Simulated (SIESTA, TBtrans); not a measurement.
# 15 atomic layers of Si(001) between CoSi2(001) leads (relaxed at zero bias, lead layers held): electron transport, part 2 of 3

Aim: how much does the transmission of 15 atomic layers of Si(001) between CoSi2(001) leads (relaxed at zero bias, lead layers held) hang on the level of theory, and what does each level cost? The current runs along the third cell vector; the first and last atoms are layers of the leads.

SIESTA 5.4.2 and TBtrans 5.4.2; PBE, numerical atomic orbitals (DZP), PseudoDojo norm-conserving files converted to PSML; other levels are named step by step (the session's first sound run).

So far. Step 2 (Relaxation with the leads held): The path lists 7 of the run's 8 geometries; the energy of the last one is missing from the table. From the first geometry to the last the energy changes by -0.483 eV. Step 3 (The electrode): SIESTA lists orbital radii in bohr. The longest on the lead's atoms, 6.84 bohr, is 3.62 Å, so two such orbitals overlap up to 7.24 Å; the nearest atoms of layers two apart are 12.30 Å apart.

## 4. Self-consistent junction, 0 V, case PBE, DZP, periodic

This step: PBE, numerical atomic orbitals (DZP), PseudoDojo norm-conserving files converted to PSML; periodic run of the junction (SIESTA 5.4.2).

System of this step: 15 atomic layers of Si(001) between CoSi2(001) leads as built, then relaxed. The cell holds 53 atoms: 12 Co and 41 Si. Its edges and angles: a = 3.818 Å, b = 3.818 Å, c = 54.666 Å, α = 90.0°, β = 90.0°, γ = 90.0°. Regions: left electrode layer, 12 atoms (4 Co and 8 Si); scattering region, 29 atoms (4 Co and 25 Si); right electrode layer, 12 atoms (4 Co and 8 Si). The structure's axis is c.

The junction runs as a periodic cell, and its Hamiltonian is saved for the transmission.

The input, DEV.fdf:

```
SystemLabel DEV
NumberOfAtoms 53
NumberOfSpecies 2
%block ChemicalSpeciesLabel
  1 27 Co
  2 14 Si
%endblock ChemicalSpeciesLabel
LatticeConstant 1.0 Ang
%block LatticeVectors
  3.818377 0.000000 0.000000
  0.000000 3.818377 0.000000
  0.000000 0.000000 54.665500
%endblock LatticeVectors
AtomicCoordinatesFormat Ang
%block AtomicCoordinatesAndAtomicSpecies
  0.000000 0.000000 0.675000 1
  1.909188 0.000000 2.025000 2
  0.000000 1.909188 2.025000 2
  1.909188 1.909188 3.375000 1
  1.909188 0.000000 4.725000 2
  0.000000 1.909188 4.725000 2
  0.000000 0.000000 6.075000 1
  1.909188 0.000000 7.425000 2
  0.000000 1.909188 7.425000 2
  1.909188 1.909188 8.775000 1
  1.909188 0.000000 10.125000 2
  0.000000 1.909188 10.125000 2
  -0.000000 -0.000000 11.459023 1
  1.909188 -0.000000 12.751866 2
  -0.000000 1.909188 12.779489 2
  1.909188 1.909188 14.150401 1
  1.909188 -0.000000 15.311483 2
  -0.000000 1.909188 15.520998 2
  -0.000000 -0.000000 17.019265 2
  1.909188 0.000004 18.452589 2
  1.909188 1.909191 19.815360 2
  -0.000000 1.909189 21.172000 2
  -0.000000 -0.000000 22.536441 2
  1.909188 -0.000000 23.903468 2
  1.909188 1.909188 25.277338 2
  -0.000000 1.909188 26.657988 2
  -0.000000 -0.000000 28.038641 2
  1.909188 -0.000000 29.412524 2
  1.909188 1.909188 30.779500 2
  -0.000000 1.909188 32.143899 2
  -0.000000 -0.000000 33.500641 2
  1.909188 -0.000000 34.863536 2
  1.909188 1.909188 36.297804 2
  1.909188 -0.000000 38.007216 2
  -0.000000 1.909188 37.796764 2
  -0.000000 -0.000000 39.169113 1
  1.909188 -0.000000 40.570714 2
  0.000000 1.909188 40.542652 2
  1.909188 1.909189 41.865682 1
  1.909188 -0.000000 43.216509 2
  -0.000000 1.909188 43.208477 2
  0.000000 0.000000 44.540500 1
  1.909188 0.000000 45.890500 2
  0.000000 1.909188 45.890500 2
  1.909188 1.909188 47.240500 1
  1.909188 0.000000 48.590500 2
  0.000000 1.909188 48.590500 2
  0.000000 0.000000 49.940500 1
  1.909188 0.000000 51.290500 2
  0.000000 1.909188 51.290500 2
  1.909188 1.909188 52.640500 1
  1.909188 0.000000 53.990500 2
  0.000000 1.909188 53.990500 2
%endblock AtomicCoordinatesAndAtomicSpecies
XC.Functional GGA
XC.Authors PBE
PAO.BasisSize DZP
PAO.EnergyShift 0.01 Ry
PAO.SplitNorm 0.15
Mesh.Cutoff 300 Ry
ElectronicTemperature 300 K
Spin non-polarized
MaxSCFIterations 200
SCF.MustConverge true
SCF.DM.Tolerance 0.0001
SCF.H.Tolerance 0.001 eV
SCF.Mixer.Method Pulay
SCF.Mixer.Weight 0.05
SCF.Mixer.History 10
WriteMullikenPop 1
%block kgrid.MonkhorstPack
  6 0 0 0.0
  0 6 0 0.0
  0 0 2 0.0
%endblock kgrid.MonkhorstPack
%block TS.Elecs
  Left
  Right
%endblock TS.Elecs
%block TS.Elec.Left
  HS ELEC.TSHS
  DM-init bulk
  chemical-potential Left
  semi-inf-direction -A3
  electrode-position 1
  bulk true
  Eta 0.0001 eV
  Out-of-core false
  tbt.Out-of-core false
%endblock TS.Elec.Left
%block TS.Elec.Right
  HS ELEC.TSHS
  DM-init bulk
  chemical-potential Right
  semi-inf-direction +A3
  electrode-position end -1
  bulk true
  Eta 0.0001 eV
  Out-of-core false
  tbt.Out-of-core false
%endblock TS.Elec.Right
%block TS.ChemPots
  Left
  Right
%endblock TS.ChemPots
%block TS.ChemPot.Left
  mu V/2
  contour.eq
    begin
      C-Left
      T-Left
    end
%endblock TS.ChemPot.Left
%block TS.Contour.C-Left
  part circle
  from -120.0 eV + V/2 to -10 kT + V/2
  points 40
  method g-legendre
%endblock TS.Contour.C-Left
%block TS.Contour.T-Left
  part tail
  from prev to inf
  points 10
  method g-fermi
%endblock TS.Contour.T-Left
%block TS.ChemPot.Right
  mu -V/2
  contour.eq
    begin
      C-Right
      T-Right
    end
%endblock TS.ChemPot.Right
%block TS.Contour.C-Right
  part circle
  from -120.0 eV - V/2 to -10 kT - V/2
  points 40
  method g-legendre
%endblock TS.Contour.C-Right
%block TS.Contour.T-Right
  part tail
  from prev to inf
  points 10
  method g-fermi
%endblock TS.Contour.T-Right
TS.Elecs.Neglect.Principal true
TS.Contours.Eq.Pole 2.5 eV
%block TS.Contours.nEq
  neq
%endblock TS.Contours.nEq
%block TS.Contour.nEq.neq
  part line
  from -|V|/2 - 5 kT to |V|/2 + 5 kT
  delta 0.02 eV
  method mid-rule
%endblock TS.Contour.nEq.neq
SaveElectrostaticPotential true
DM.UseSaveDM true
SolutionMethod diagon
TS.HS.Save true
```

Started as:

```sh
OMP_NUM_THREADS=1 mpirun -n 4 siesta DEV.fdf > periodic.scf0.out
```

Output:

```text
[set-up: chosen lines alone; mixer, timer, moment and ruler lines and repeats of a warning are left out throughout]
                           *  WELCOME TO SIESTA  *
reinit: Reading from file DEV.fdf
reinit: System Label: DEV
Semicore shell(s) with  8 electrons included in the valence for Co
# WARNING: This information might be incomplete!
siesta: System type = bulk
initatomlists: Number of atoms, orbitals, and projectors:     53   761   954
redata: Spin configuration                          = none
redata: Mesh Cutoff                                 =   300.0000 Ry
redata: Max. number of SCF Iter                     =      200
Total number of electrons:   368.000000
siesta: k-grid: Number of k-points = 46
Attempting to read DM from file... Failed...
InitMesh: MESH = 40 x 40 x 576 = 921600
InitMesh: Mesh cutoff (required, used) =   300.000   303.294 Ry
[...]
iscf     Eharris(eV)        E_KS(eV)     FreeEng(eV)     dDmax    Ef(eV) dHmax(eV)
   scf:    1   -53602.690135   -54381.085341   -54381.151060  1.725956 -3.573871 95.633563
   scf:    2    -4840.086818   -38750.279247   -38750.336455  0.606984 -4.317248**********
   scf:    3   -54097.412267   -54608.827761   -54608.862692  0.732083 -4.137488 51.123297
   scf:    4   -54612.182718   -54638.212623   -54638.248588  0.122189 -4.161628 28.733356
   scf:    5   -54565.247702   -54631.104704   -54631.137259  0.051876 -4.352096 63.225025
   scf:    6   -54683.161412   -54679.760310   -54679.789175  0.045744 -4.413001  6.933336
   scf:    7   -54688.990476   -54686.304088   -54686.336471  0.035184 -4.513221  6.405331
   scf:    8   -54688.641146   -54688.123509   -54688.154937  0.019659 -4.542156  2.797432
   scf:    9   -54688.519866   -54688.346426   -54688.378113  0.017570 -4.530192  2.102754
   scf:   10   -54688.560160   -54688.458850   -54688.490695  0.007923 -4.523354  1.432890
   scf:   11   -54688.914114   -54688.743157   -54688.776033  0.034236 -4.494936  1.766024
   scf:   12   -54688.917401   -54688.836989   -54688.870013  0.013301 -4.487643  1.415483
   scf:   13   -54688.785070   -54688.820233   -54688.852819  0.007883 -4.499085  0.525931
   scf:   14   -54689.125425   -54688.980481   -54689.013627  0.031516 -4.488235  0.509739
   scf:   15   -54689.066258   -54689.027172   -54689.060599  0.019787 -4.482252  0.126867
   scf:   16   -54689.037848   -54689.032989   -54689.066594  0.005931 -4.480383  0.144576
   scf:   17   -54689.036056   -54689.035010   -54689.068653  0.004207 -4.478704  0.086774
   scf:   18   -54689.035211   -54689.035133   -54689.068782  0.000117 -4.478608  0.048582
   scf:   19   -54689.035516   -54689.035339   -54689.068975  0.000394 -4.478201  0.019787
   scf:   20   -54689.035971   -54689.035680   -54689.069270  0.000824 -4.477192  0.017138
   scf:   21   -54689.035907   -54689.035806   -54689.069365  0.000436 -4.476459  0.016738
   scf:   22   -54689.035896   -54689.035854   -54689.069393  0.000252 -4.476019  0.009383
   scf:   23   -54689.035880   -54689.035868   -54689.069399  0.000061 -4.475898  0.006263
   scf:   24   -54689.035884   -54689.035876   -54689.069404  0.000090 -4.475825  0.004592
   scf:   25   -54689.035906   -54689.035891   -54689.069410  0.000077 -4.475679  0.005713
   scf:   26   -54689.035928   -54689.035910   -54689.069416  0.000131 -4.475527  0.002216
   scf:   27   -54689.035942   -54689.035927   -54689.069421  0.000062 -4.475436  0.001872
   scf:   28   -54689.035943   -54689.035935   -54689.069423  0.000052 -4.475387  0.002154
   scf:   29   -54689.035941   -54689.035938   -54689.069423  0.000021 -4.475356  0.001358
   scf:   30   -54689.035940   -54689.035939   -54689.069424  0.000016 -4.475356  0.001044
   scf:   31   -54689.035942   -54689.035941   -54689.069424  0.000023 -4.475346  0.000578
SCF Convergence by DM+H criterion
max |DM_out - DM_in|         :     0.0000227450
max |H_out - H_in|      (eV) :     0.0005784718
SCF cycle converged after 31 iterations
[...]
siesta: E_KS(eV) =           -54689.0359
[...]
Max    0.399813    constrained
[...]
siesta: Final energy (eV):
siesta:  Band Struct. =   -9312.091039
siesta:       Kinetic =   23938.830081
siesta:       Hartree =  217607.141634
siesta:         Edftu =       0.000000
siesta:       Eso     =       0.000000
siesta:    Ext. field =       0.000000
siesta:         Exch. =  -10274.179341
siesta:         Corr. =    -648.007442
siesta:     Bulk bias =       0.000000
siesta:   Exch.-corr. =  -10922.186783
siesta:  Ion-electron = -459736.035658
siesta:       Ion-ion =  174423.214785
siesta:       Ekinion =       0.000000
siesta: D3 dispersion =       0.000000
siesta:         Total =  -54689.035941
siesta:         Fermi =      -4.475346
[...]
WARNING: BASIS_ENTHALPY and BASIS_HARRIS_ENTHALPY files are deprecated. They will be removed in future releases.
[...]
Job completed
Job completed
```

It took 16 min on 4 MPI ranks of Arm Neoverse V1, shared host; peak memory 1.6 GiB.

This step gave:

| Property | Result |
| --- | --- |
| free energy | -54689.0694 eV |
| Fermi energy | -4.475 eV |
| orbitals | 761 |
| lead step | -0.02063 eV |

This run is periodic; the leads' self-energies come in only at the next step. Counted from each run's Fermi level, the end layer's on-site energies lie 0.021 eV from those of the bulk electrode, a small step on average. The largest force on an atom between the electrode layers is 0.40 eV/Å.

## 5. Transmission at zero bias, case PBE, DZP, periodic

This step: PBE, numerical atomic orbitals (DZP), PseudoDojo norm-conserving files converted to PSML; Hamiltonian of the periodic cell between leads' self-energies (TBtrans 5.4.2).

With the Hamiltonian fixed, the transmission follows on an energy grid along the real axis; no further self-consistency is needed.

The input, TBT.fdf:

```
TS.Voltage 0 eV
TBT.HS DEV.TSHS
%block TBT.k
  8 0 0 0.0
  0 8 0 0.0
  0 0 1 0.0
%endblock TBT.k
%block TBT.Contour.line
  from -1.02 eV to 1.02 eV
  delta 0.04 eV
  method mid-rule
%endblock TBT.Contour.line
TBT.T.Bulk true
TBT.DOS.Gf true
TBT.T.Eig 3
TBT.Elecs.Eta 0.0001 eV
%include DEV.fdf
```

Started as:

```sh
OMP_NUM_THREADS=1 mpirun -n 4 tbtrans TBT.fdf > periodic.tbt0.out
```

Output:

```text
[set-up: chosen lines alone; mixer, timer, moment and ruler lines and repeats of a warning are left out throughout]
                           *  WELCOME TO TBtrans  *
reinit: Reading from file TBT.fdf
reinit: System Label: DEV
tbt: Number of transport k-points = 34
tbt: Electronic temperature (reference)             =  300.0000 K
tbt: No applied bias
tbt:           >> Electrodes <<
tbt: >> Left
tbt:   Chemical shift                               =    0.000000 eV
tbt:   Electronic temperature                       =  300.000000 K
tbt:   Electrode self-energy imaginary Eta          =  0.1000E-03 eV
tbt: >> Right
tbt:   Chemical shift                               =    0.000000 eV
tbt:   Electronic temperature                       =  300.000000 K
tbt:   Electrode self-energy imaginary Eta          =  0.1000E-03 eV
ts:              >> TBtrans contour <<
 Left principal cell is perfect!
 Right principal cell is perfect!
Region (29): [A]-device
  [ 13 -- 41 ]
  [ 1 -- 12 ]
  [ 13 -- 19 ]
  [ 42 -- 53 ]
  [ 34 -- 41 ]
Region (5): [TRI] device region
tbt: [memory] sum of electrode and sparse: 29.829 MB
tbt: Estimated file size of DEV.TBT.nc: 5.083 MB
[...]
Currents (ensure entire Fermi function window):
Left -> Right, V [V] / I [A]:  0.00000     V /  0.00000     A
Left -> Right, V [V] / P [W]:  0.00000     V /  0.00000     W
```

Run time: 3.4 min. Hardware: 4 MPI ranks; peak memory 0.31 GiB.

Numbers from this step:

```yaml
transmission_at_the_fermi_level: 0.002470
open_channels_of_the_lead: 1.296
conductance: 0.002491 G₀
conductance_per_area: 1.32e12 S/m²
```

One spin. Table of transmission by energy, zero at the Fermi level:

| energy (eV) | transmission |
| --- | --- |
| -1.000 | 0.187 |
| -0.920 | 0.218 |
| -0.800 | 0.152 |
| -0.720 | 0.159 |
| -0.600 | 0.150 |
| -0.520 | 0.0623 |
| -0.440 | 0.0263 |
| -0.320 | 0.00861 |
| -0.240 | 0.00510 |
| -0.160 | 0.00335 |
| -0.040 | 0.00228 |
| 0.000 | 0.00247 |
| 0.040 | 0.00245 |
| 0.160 | 0.00446 |
| 0.240 | 0.00501 |
| 0.320 | 0.00260 |
| 0.440 | 0.0147 |
| 0.520 | 0.00115 |
| 0.600 | 0.00127 |
| 0.720 | 0.00249 |
| 0.800 | 8.3e-4 |
| 0.920 | 0.00145 |
| 1.000 | 0.0131 |

At the mean Fermi level; k in fractions of b1, b2. Transmission by k:

| k1 | k2 | weight | t |
| --- | --- | --- | --- |
| -0.375 | 0 | 0.03125 | 0.003928 |
| -0.25 | 0 | 0.03125 | 2.36e-4 |
| -0.125 | 0 | 0.03125 | 0.01202 |
| 0 | 0 | 0.01562 | 0.02506 |
| 0.5 | 0 | 0.01562 | 1.27e-10 |
| -0.375 | 0.125 | 0.03125 | 1.70e-5 |
| -0.25 | 0.125 | 0.03125 | 9.13e-4 |
| -0.125 | 0.125 | 0.03125 | 0.005736 |
| 0 | 0.125 | 0.03125 | 0.01218 |
| 0.125 | 0.125 | 0.03125 | 0.005736 |
| 0.25 | 0.125 | 0.03125 | 9.13e-4 |
| 0.375 | 0.125 | 0.03125 | 1.70e-5 |
| 0.5 | 0.125 | 0.03125 | 1.73e-9 |
| -0.375 | 0.25 | 0.03125 | 6.23e-12 |
| -0.25 | 0.25 | 0.03125 | 0.008932 |
| -0.125 | 0.25 | 0.03125 | 9.04e-4 |
| 0 | 0.25 | 0.03125 | 2.19e-4 |
| 0.125 | 0.25 | 0.03125 | 9.04e-4 |
| 0.25 | 0.25 | 0.03125 | 0.008932 |
| 0.375 | 0.25 | 0.03125 | 6.23e-12 |
| 0.5 | 0.25 | 0.03125 | 7.03e-15 |
| -0.375 | 0.375 | 0.03125 | 4.39e-15 |
| -0.25 | 0.375 | 0.03125 | 4.71e-12 |
| -0.125 | 0.375 | 0.03125 | 1.43e-5 |
| 0 | 0.375 | 0.03125 | 0.004896 |
| 0.125 | 0.375 | 0.03125 | 1.43e-5 |
| 0.25 | 0.375 | 0.03125 | 4.71e-12 |
| 0.375 | 0.375 | 0.03125 | 4.39e-15 |
| 0.5 | 0.375 | 0.03125 | 1.58e-15 |
| -0.375 | 0.5 | 0.03125 | 1.77e-15 |
| -0.25 | 0.5 | 0.03125 | 5.11e-15 |
| -0.125 | 0.5 | 0.03125 | 3.61e-10 |
| 0 | 0.5 | 0.01562 | 1.22e-10 |
| 0.5 | 0.5 | 0.01562 | 5.92e-16 |

Mulliken DOS an atom, one spin over height of the atomic layer and energy from the Fermi level.

Ten even steps from '_' (0.00 states/eV) to '@' (0.92 states/eV), each cell a mean:
```
____..__________________________________..______
____::..::::::::::::::::::------------::--______
________________________________________________
________________________________________________
..__......__________________________......__..__
..__......__________________________......__..__
..__..__________________________________..__..__
..__..__________________________________..__..__
..__......__________________________......__..__
..__........________________________......__..__
..__........______________________........__::__
::__......__________________________......__::..
::__..__________________________________..__--..
--__..__________________________________....--..
--..::__________________________________::..==..
==..--......______________________......--..==..
++..::....__________________________....::..++..
##..==......______________________......==..##..
%%..==......______________________......==..%%..
%%::**::....________________________....++..##..
##--**::..__________________________..__==..++..
%%..++....__________________________....++..@@..
```
Columns: height of the atomic layer (Å) from 11.5 to 43.2 (not evenly spaced); rows upwards: energy from the Fermi level (eV) from -1 to 1.

One spin. Open channels of the lead against energy, zero at the Fermi level:

| energy (eV) | open channels of the lead |
| --- | --- |
| -1.000 | 1.95 |
| -0.920 | 1.70 |
| -0.880 | 1.64 |
| -0.800 | 1.89 |
| -0.720 | 2.51 |
| -0.640 | 1.92 |
| -0.600 | 2.42 |
| -0.520 | 2.29 |
| -0.440 | 2.17 |
| -0.360 | 1.92 |
| -0.320 | 1.80 |
| -0.240 | 1.86 |
| -0.160 | 1.61 |
| -0.120 | 1.60 |
| -0.040 | 1.30 |
| 0.000 | 1.30 |
| 0.040 | 1.30 |
| 0.120 | 1.17 |
| 0.160 | 1.17 |
| 0.240 | 1.23 |
| 0.320 | 1.30 |
| 0.360 | 1.30 |
| 0.440 | 1.05 |
| 0.520 | 0.921 |
| 0.600 | 0.796 |
| 0.640 | 0.812 |
| 0.720 | 0.812 |
| 0.800 | 0.750 |
| 0.880 | 0.750 |
| 0.920 | 0.688 |
| 1.000 | 0.687 |

One spin; device region. The density of states, device by energy, zero at the Fermi level; read off at these points:

| energy (eV) | density of states, device (states/eV) |
| --- | --- |
| -1.000 | 5.48 |
| -0.920 | 4.16 |
| -0.880 | 4.12 |
| -0.840 | 7.68 |
| -0.800 | 4.07 |
| -0.760 | 6.02 |
| -0.720 | 5.50 |
| -0.640 | 4.67 |
| -0.600 | 5.54 |
| -0.520 | 3.65 |
| -0.440 | 3.46 |
| -0.360 | 2.76 |
| -0.320 | 2.60 |
| -0.240 | 2.44 |
| -0.160 | 2.18 |
| -0.120 | 2.08 |
| -0.040 | 2.41 |
| 0.000 | 2.97 |
| 0.040 | 2.24 |
| 0.120 | 2.07 |
| 0.160 | 2.00 |
| 0.240 | 2.15 |
| 0.320 | 1.80 |
| 0.360 | 1.62 |
| 0.440 | 1.69 |
| 0.520 | 1.10 |
| 0.560 | 4.22 |
| 0.600 | 1.19 |
| 0.640 | 1.14 |
| 0.720 | 1.09 |
| 0.800 | 0.913 |
| 0.880 | 8.51 |
| 0.920 | 2.03 |
| 1.000 | 1.66 |

Table of eigenchannel transmission by energy, zero at the Fermi level:

| energy (eV) | channel 1 | channel 2 | channel 3 |
| --- | --- | --- | --- |
| -1.000 | 0.128 | 0.0488 | 0.0105 |
| -0.920 | 0.149 | 0.0590 | 0.0102 |
| -0.880 | 0.137 | 0.0582 | 0.0105 |
| -0.800 | 0.0970 | 0.0433 | 0.0115 |
| -0.720 | 0.122 | 0.0242 | 0.0125 |
| -0.640 | 0.106 | 0.0196 | 0.0108 |
| -0.600 | 0.123 | 0.0193 | 0.00774 |
| -0.520 | 0.0441 | 0.0144 | 0.00375 |
| -0.440 | 0.0174 | 0.00696 | 0.00189 |
| -0.360 | 0.00744 | 0.00352 | 0.00103 |
| -0.320 | 0.00516 | 0.00267 | 7.8e-4 |
| -0.240 | 0.00292 | 0.00170 | 4.8e-4 |
| -0.160 | 0.00183 | 0.00121 | 3.1e-4 |
| -0.120 | 0.00152 | 0.00103 | 2.5e-4 |
| -0.040 | 0.00145 | 6.7e-4 | 1.6e-4 |
| 0.000 | 0.00179 | 5.4e-4 | 1.4e-4 |
| 0.040 | 0.00189 | 4.5e-4 | 1.1e-4 |
| 0.120 | 0.00316 | 3.2e-4 | 8.2e-5 |
| 0.160 | 0.00412 | 2.8e-4 | 7.1e-5 |
| 0.240 | 0.00473 | 2.2e-4 | 5.8e-5 |
| 0.320 | 0.00232 | 2.0e-4 | 8.3e-5 |
| 0.360 | 0.00222 | 1.8e-4 | 7.6e-5 |
| 0.440 | 0.0145 | 1.6e-4 | 6.5e-5 |
| 0.520 | 9.6e-4 | 1.4e-4 | 5.7e-5 |
| 0.600 | 0.00110 | 1.2e-4 | 5.0e-5 |
| 0.640 | 0.00323 | 1.1e-4 | 4.7e-5 |
| 0.720 | 0.00223 | 1.6e-4 | 7.0e-5 |
| 0.800 | 7.0e-4 | 8.6e-5 | 3.6e-5 |
| 0.880 | 9.1e-4 | 9.1e-5 | 3.4e-5 |
| 0.920 | 0.00134 | 7.9e-5 | 2.9e-5 |
| 1.000 | 0.0130 | 3.4e-5 | 3.0e-5 |

The conductance is 0.00249 G0. The largest eigenchannels at the Fermi level pass 0.0018, 5.4e-4 and 1.4e-4 (means over the transverse mesh). By hand: With G0 = 2e²/h = 77.48 µS, G = 0.00249 × 77.48 µS = 0.193 µS, a resistance of 5.18 MΩ a cell. Per area that is a resistance of 0.755 Ω µm². The largest transmission lies at normal incidence, 0.025.

[end of part 2 of 3]

[Logs are printed without paths, hosts, clocks, repeated set-up lines and the standing remarks that a program may print on its own settings, such as how far it seeks lower states.]

[Hosts, paths, dates, database ids (printed as entryN), source tags and the programs' standing remarks are cut or masked in the printed files.]

[The hand estimate by Mott's formula is printed only where it lies within 25 % of the full integral.]
